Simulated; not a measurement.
# Scatterers in a linear Pt chain, part 2 of 5

Wanted: T(E), conductance and thermopower of the chain with each of a few defects.

DFT PBE, plane waves, PAW; relaxation of a chain's period (the session's first sound run).

So far. Step 2 (Relaxation of atoms and period): The cell's length comes to 2.352 Å with no moment.

## 3. The wire at its relaxed period

This step: DFT PBE, plane waves, PAW; channels and complex bands of a perfect chain.

At the relaxed period the Bloch states of the perfect chain are found at each energy: those that move forward count the open channels, and those that decay describe how a disturbance dies away inside the wire itself. An energy step of 0.035 eV is under the 0.039 eV that the program asks for its thermal average at 300 K.

Contents of input.yaml:

```yaml
crystal:
  lattice:
    - [7.5, 0.0, 0.0]
    - [0.0, 7.5, 0.0]
    - [0.0, 0.0, 2.3515161833]
  atoms:
    - { symbol: Pt, position: [0.5, 0.5, 0.0] }
kpoints:
  mp_grid: { grid: [1, 1, 35] }
scf:
  occupations: { method: fermi_dirac, width: 0.05 }
hamiltonian:
  xc: pbe
output:
  transmission:
    e_range: [-2, 2]
    de: 0.035
    kmesh: [1, 1]
    reduced_basis: true
    leads: [[0, 0]]
```

Started as:

```bash
$ dft run input.yaml --threads 4 --pin off --max-ram 8192MiB --backend cpu --events-out ev --progress --plain --runs-dir out
```

Numbers of over 12 decimals in the logs are rounded to 6 here.

Log:

```text
[...]
Crystal: 1 atoms, lattice volume = 132.273 Å³
Basis set: ecut = 420 eV, 2583 PW (Γ)
Bands: 13, of which v1, the nominal top of the filled ones, is band 9 counted from 1 (8 counted from 0)
Symmetry: 16 space group operations
[...]
k-points: 18 of 35
[...]
SCF iter   1: F=—  HF=-12520.418132 eV  |F-HF|=—  |Δ(HF+E_count)|=         —  Δρ=6.11e-3  dr2=2.49e-2  ethr=1.77e-3  ⟨swp⟩=5.9  Hψ=1342  notcnv=0
[...]
SCF iter   6: F=-12520.422382 eV  HF=-12520.422382 eV  |F-HF|=4.74e-9  |Δ(HF+E_count)|=   2.02e-7  Δρ=2.83e-6  dr2=1.14e-8  ethr=5.56e-10  ⟨swp⟩=3.6  Hψ=888  notcnv=0
SCF 1 converged in 6 iterations: F = -12520.422382 eV  dr2 = 1.14e-8
[...]
transmission: 3 of 18 steps passed
transmission: 6 of 18 steps passed
[...]
transmission: 18 of 18 steps passed
SCF converged after 6 iterations
Free energy (F): -12520.422382 eV
[...]
Internal energy: -12520.413463 eV  (E = F + TS)
E sigma→0 (E₀):  -12520.417922 eV
Entropy (-TS):   -0.008919 eV (-8.919 meV/atom)
Fermi energy:    -2.840839 eV
[...]
--- Band table (eV; the first three rows and the last of 18) ---
  k-point 0: bands = [... 5 lower, -4.5981, -4.4214, -4.4169, -1.9182, -1.9182, 0.7722, 0.7722, 2.7580]
  k-point 1: bands = [... 5 lower, -4.5822, -4.4132, -4.4087, -2.0100, -2.0100, 0.8471, 0.8471, 2.7793]
  k-point 2: bands = [... 5 lower, -4.5347, -4.3887, -4.3844, -2.2584, -2.2584, 1.0470, 1.0470, 2.8434]
  k-point 17: bands = [... 5 lower, -6.9698, -3.2877, -3.2868, -2.4869, 2.2821, 6.5240, 7.5659, 7.5659]
--- Transmission ---
  basis      : 497 plane waves across, 3 finite elements along
  points     : 1, standing for a mesh of 1 x 1
  filling    : by the input's occupations and mesh, since the crystals that have channels conduct as metals do. If one of these is a semiconductor, that mesh has misplaced its level
  energies   : 115 from -2.000000 to 1.990000 eV about the Fermi level, 0.035000 eV apart; the leads are filled to 0.000000 eV, and channels, transmission and decay are at -0.005000 eV
  crystal 0  : Pt1, at the sites [0, 0], period 2.3515 Å: whole cells are its period
    offset         : up to 0.0000 Å between an atom of the period and one for which it stands
    filled         : 24.9 meV under the level at which it is neutral
    channels       : 4.000000e0 a spin
    conductance    : 5.5098e14 S/m² at 300 K; may be off by some 0.0 % by where its bands' edges are placed, 0.0 % from the distance to neutral
```

Wall time 6.8 s (4 threads of Arm Neoverse V1, shared host); peak memory 0.41 GiB.

In the SCF lines HF is the Harris–Foulkes energy and dr2 the Hartree energy of the density residual, in eV; the loop may stop once dr2 is under the threshold and the program's other checks hold. Hψ counts applications of the Hamiltonian.

This step gave:

| Property | Result |
| --- | --- |
| energy at zero smearing | -12520.4179 eV |
| channels at the energy nearest the Fermi level, one spin | 4 |
| conductance of the lead as this run defines it | 4.000 G₀ |
| band gap | 0 eV |

Table of open channels of the lead, one spin by energy, zero at the Fermi level:

| energy (eV) | open channels of the lead, one spin |
| --- | --- |
| -2.000 | 3 |
| -1.895 | 3 |
| -1.790 | 3 |
| -1.685 | 4 |
| -1.615 | 4 |
| -1.510 | 6 |
| -1.405 | 6 |
| -1.300 | 6 |
| -1.195 | 6 |
| -1.090 | 6 |
| -0.985 | 6 |
| -0.915 | 6 |
| -0.810 | 6 |
| -0.705 | 6 |
| -0.600 | 6 |
| -0.495 | 6 |
| -0.390 | 4 |
| -0.285 | 4 |
| -0.215 | 4 |
| -0.110 | 4 |
| -0.005 | 4 |
| 0.100 | 4 |
| 0.205 | 4 |
| 0.310 | 4 |
| 0.415 | 3 |
| 0.485 | 3 |
| 0.590 | 3 |
| 0.695 | 3 |
| 0.800 | 3 |
| 0.905 | 3 |
| 1.010 | 1 |
| 1.115 | 1 |
| 1.185 | 1 |
| 1.290 | 1 |
| 1.395 | 1 |
| 1.500 | 1 |
| 1.605 | 1 |
| 1.710 | 1 |
| 1.815 | 1 |
| 1.885 | 1 |

The slowest values at each energy, most degenerate partners merged, listed up to 1.5 1/Å. The Im kz of the slowest decaying states by energy, zero at the Fermi level:

```
energy (eV)  decay 1 (Å⁻¹)  decay 2 (Å⁻¹)  decay 3 (Å⁻¹)  decay 4 (Å⁻¹)
     -2.000          0.297          0.522          0.526           1.42
     -1.790          0.109          0.377          0.381           1.40
     -1.615          0.155          0.166           1.39           1.40
     -1.405           1.37           1.38              -              -
     -1.195           1.35           1.35              -              -
     -0.985           1.33           1.33           1.48              -
     -0.810           1.31           1.32           1.47              -
     -0.600           1.29           1.29           1.45              -
     -0.390          0.173          0.174           1.27           1.27
     -0.215          0.347          0.347           1.25           1.25
     -0.005          0.465          0.465           1.23           1.23
      0.205          0.549          0.549           1.21           1.21
      0.415         0.0992          0.614          0.614           1.18
      0.590          0.204          0.659          0.659           1.16
      0.800          0.279          0.705          0.705           1.14
      1.010         0.0724          0.335          0.745          0.745
      1.185          0.122          0.373          0.773          0.773
      1.395          0.157          0.412          0.804          0.804
      1.605          0.180          0.445          0.831          0.831
      1.815          0.196          0.473          0.856          0.856
```

By hand: the program gives 5.5098 × 10^14 S/m² over the cell's cross-section of 56.25 Å² = 5.625 × 10^-19 m², so one cell conducts 3.099 × 10^-4 S. Divided by G0 = 2e²/h = 7.748 × 10^-5 S this is 4.00 G0, a resistance of 3.23 kΩ.

At the computed energy nearest the Fermi level there are 4 channels a spin, and the thermal average gives 4.00 G₀.

## 4. Relaxation of the scattering region, 13 atoms

This step: DFT PBE, plane waves, PAW; relaxation of a junction in a chain, ends held.

System of this step: linear Pt chain, one Pt replaced by C. The cell holds 13 atoms: 12 Pt and 1 C. Cell: a = 7.500 Å, b = 7.500 Å, c = 29.490 Å, α = 90.0°, β = 90.0°, γ = 90.0°. Regions: held atoms, 7 atoms (7 Pt); free atoms, 6 atoms (5 Pt and 1 C). Vacuum lies along a and b. The structure's axis is c.

6 atoms at the defect are free to relax, while 7 stay where the perfect chain has them, so that the ends still repeat as a lead.

Contents of input.yaml:

```yaml
crystal:
  lattice:
    - [7.5, 0.0, 0.0]
    - [0.0, 7.5, 0.0]
    - [0.0, 0.0, 29.4897103835]
  atoms:
    - { symbol: Pt, position: [0.5, 0.5, 0.0] }
    - { symbol: Pt, position: [0.5, 0.5, 0.079740226] }
    - { symbol: Pt, position: [0.5, 0.5, 0.159480453] }
    - { symbol: Pt, position: [0.5, 0.5, 0.239220679] }
    - { symbol: Pt, position: [0.5, 0.5, 0.318960906] }
    - { symbol: Pt, position: [0.5, 0.5, 0.398701132] }
    - { symbol: C, position: [0.5, 0.5, 0.460129887] }
    - { symbol: Pt, position: [0.5, 0.5, 0.521558641] }
    - { symbol: Pt, position: [0.5, 0.5, 0.601298868] }
    - { symbol: Pt, position: [0.5, 0.5, 0.681039094] }
    - { symbol: Pt, position: [0.5, 0.5, 0.760779321] }
    - { symbol: Pt, position: [0.5, 0.5, 0.840519547] }
    - { symbol: Pt, position: [0.5, 0.5, 0.920259774] }
kpoints:
  mp_grid: { grid: [1, 1, 3] }
scf:
  occupations: { method: fermi_dirac, width: 0.05 }
hamiltonian:
  xc: pbe
relax:
  constraints: [{ sites: [0, 1, 2, 3, 10, 11, 12] }]
  f_tol: 0.03
  max_steps: 40
```

Log:

```text
Warning: crystal.symmetry: narrowed to the stabiliser of the relax constraints — unitary ops 16 → 8; lowered at sites 3, 9 (the operations that carried what is held of a site onto what its image site leaves free; the constrained walk keeps no symmetry that its constraints do not admit)
[...]
Crystal: 13 atoms, lattice volume = 1658.796 Å³
Basis set: ecut = 420 eV, 32539 PW (Γ), exchange–correlation on 108×108×400 points (8 copies of the dense FFT grid, shifted against one another)
Bands: 132, of which v1, the nominal top of the filled ones, is band 110 counted from 1 (109 counted from 0)
Symmetry: 8 space group operations
k-points: 2 of 3 (time reversal used)
[...]
SCF iter   1: F=—  HF=-150494.765056 eV  |F-HF|=—  |Δ(HF+E_count)|=         —  Δρ=1.07e-2  dr2=8.01e0  ethr=1.77e-3  ⟨swp⟩=6.0  Hψ=954  notcnv=0  defer=3
[...]
SCF iter   8: F=-150494.504780 eV  HF=-150494.504787 eV  |F-HF|=7.02e-6  |Δ(HF+E_count)|=   2.40e-6  Δρ=1.47e-5  dr2=8.18e-6  ethr=1.02e-8  ⟨swp⟩=4.0  Hψ=810  notcnv=0
SCF 1 converged in 8 iterations: F = -150494.504780 eV  dr2 = 8.18e-6
[...]
relax step   1: F+E_penalty+E_count = -150494.50477966 eV  Δ(F+E_penalty+E_count) = +0.000e0 eV  max|allowed force component| = 2.405e0 eV/Å  Δτ_max = 0.0000 Å  (8 SCF iters, dr2 threshold 2.25e-5 eV, accepted)
[...]
SCF iter   6: F=-150494.684239 eV  HF=-150494.684283 eV  |F-HF|=4.39e-5  |Δ(HF+E_count)|=   8.00e-5  Δρ=5.05e-5  dr2=6.70e-5  ethr=4.55e-8  ⟨swp⟩=3.0  Hψ=935  notcnv=0
SCF 2 converged in 6 iterations: F = -150494.684239 eV  dr2 = 6.70e-5
relax step   2: F+E_penalty+E_count = -150494.68423897 eV  Δ(F+E_penalty+E_count) = -1.795e-1 eV  max|allowed force component| = 8.151e-1 eV/Å  Δτ_max = 0.0888 Å  (6 SCF iters, dr2 threshold 1.00e-4 eV, accepted)
SCF iter   1: F=—  HF=-150494.724268 eV  |F-HF|=—  |Δ(HF+E_count)|=         —  Δρ=2.78e-3  dr2=1.28e-1  ethr=8.82e-4  ⟨swp⟩=3.5  Hψ=502  notcnv=0  defer=19
[...]
SCF iter   6: F=-150494.705518 eV  HF=-150494.705525 eV  |F-HF|=6.72e-6  |Δ(HF+E_count)|=   1.01e-6  Δρ=1.45e-5  dr2=7.08e-6  ethr=1.89e-8  ⟨swp⟩=4.0  Hψ=622  notcnv=0
SCF 3 converged in 6 iterations: F = -150494.705518 eV  dr2 = 7.08e-6
relax step   3: F+E_penalty+E_count = -150494.70551813 eV  Δ(F+E_penalty+E_count) = -2.128e-2 eV  max|allowed force component| = 2.757e-1 eV/Å  Δτ_max = 0.0440 Å  (6 SCF iters, dr2 threshold 4.15e-5 eV, accepted)
[...]
relax step   4: F+E_penalty+E_count = -150494.70822779 eV  Δ(F+E_penalty+E_count) = -2.710e-3 eV  max|allowed force component| = 1.077e-2 eV/Å  Δτ_max = 0.0108 Å  (5 SCF iters, dr2 threshold 8.70e-6 eV, accepted)
[...]
SCF iter   4: F=-150494.708229 eV  HF=-150494.708229 eV  |F-HF|=1.42e-8  |Δ(HF+E_count)|=   8.35e-9  Δρ=7.48e-7  dr2=1.65e-8  ethr=4.55e-11  ⟨swp⟩=3.0  Hψ=883  notcnv=0
SCF 5 converged in 4 iterations: F = -150494.708229 eV  dr2 = 1.65e-8
relax step   5: F+E_penalty+E_count = -150494.70822946 eV  Δ(F+E_penalty+E_count) = -1.671e-6 eV  max|allowed force component| = 1.068e-2 eV/Å  Δτ_max = 0.0000 Å  (4 SCF iters, accepted)
SCF converged after 4 iterations
Free energy (F): -150494.708229 eV
[...]
Internal energy: -150494.570797 eV  (E = F + TS)
E sigma→0 (E₀):  -150494.639513 eV
Entropy (-TS):   -0.137433 eV (-10.572 meV/atom)
Fermi energy:    -2.891078 eV
[...]
--- Forces (eV/Å), atoms counted from 1 ---
  atom   1  Pt    -0.00000000     0.00000000     0.27104713
  atom   2  Pt    -0.00000000     0.00000000     0.41436761
  atom   3  Pt    -0.00000000     0.00000000     0.10268877
  atom   4  Pt    -0.00000000     0.00000000    -1.00895374
  atom   5  Pt     0.00000000     0.00000000     0.00420217
  atom   6  Pt    -0.00000000     0.00000000     0.00454561
  atom   7  C     -0.00000000     0.00000000     0.00040994
  atom   8  Pt     0.00000000     0.00000000    -0.00522737
  atom   9  Pt    -0.00000000     0.00000000    -0.00522608
  atom  10  Pt     0.00000000     0.00000000     0.01067754
  atom  11  Pt     0.00000000     0.00000000     0.87606497
  atom  12  Pt     0.00000000     0.00000000    -0.44891474
  atom  13  Pt     0.00000000     0.00000000    -0.21564262
  max |Σ_I F_I| component: 3.92e-5 eV/Å
--- Relaxed structure (5 steps of the walk, 5 accepted, 0 SCFs on fresh bases) ---
  F+E_penalty+E_count = -150494.70822946 eV   max|allowed force component| = 1.068e-2 eV/Å
  atoms:
    - { symbol: Pt, position: [0.5, 0.5, -2.3076924772811822e-10] }
    - { symbol: Pt, position: [0.5, 0.5, 0.079740] }
    - { symbol: Pt, position: [0.5, 0.5, 0.159480] }
    - { symbol: Pt, position: [0.5, 0.5, 0.239221] }
    - { symbol: Pt, position: [0.5, 0.5, 0.318564] }
    - { symbol: Pt, position: [0.5, 0.5, 0.401618] }
    - { symbol: C, position: [0.5, 0.5, 0.461067] }
    - { symbol: Pt, position: [0.5, 0.5, 0.520535] }
    - { symbol: Pt, position: [0.5, 0.5, 0.603654] }
    - { symbol: Pt, position: [0.5, 0.5, 0.682964] }
    - { symbol: Pt, position: [0.5, 0.5, 0.760779] }
    - { symbol: Pt, position: [0.5, 0.5, 0.840520] }
    - { symbol: Pt, position: [0.5, 0.5, 0.920260] }
```

Elapsed: 37 s, on 4 threads; peak memory 2.1 GiB; 2.4 min of CPU time.

Step by step:

```csv
step,energy less that of the first step (eV),largest force component (eV/Å)
1,0.0000,2.4050
2,-0.1795,0.8151
3,-0.2007,0.2757
4,-0.2034,0.0108
5,-0.2034,0.0107
```

The atoms that moved most (Å):

```
atom     dx     dy      dz  length
 Pt6  0.000  0.000   0.086   0.086
 Pt9  0.000  0.000   0.069   0.069
Pt10  0.000  0.000   0.057   0.057
 Pt8  0.000  0.000  -0.030   0.030
  C7  0.000  0.000   0.028   0.028
 Pt5  0.000  0.000  -0.012   0.012
```

Numbers from this step:

```
energy at zero smearing : -150494.6395 eV
```

The largest force component on a free atom ends at 0.011 eV/Å, under the limit of 0.03. C ends nearest to Pt at 1.75 Å and Pt at 1.75 Å.

(Continued in part 3 of 5.)

[Logs are printed without paths, hosts, clocks, repeated set-up lines and the standing remarks that a program may print on its own settings, such as how far it seeks lower states.]

[Hosts, paths, dates, database ids (printed as entryN), source tags and the programs' standing remarks are cut or masked in the printed files.]
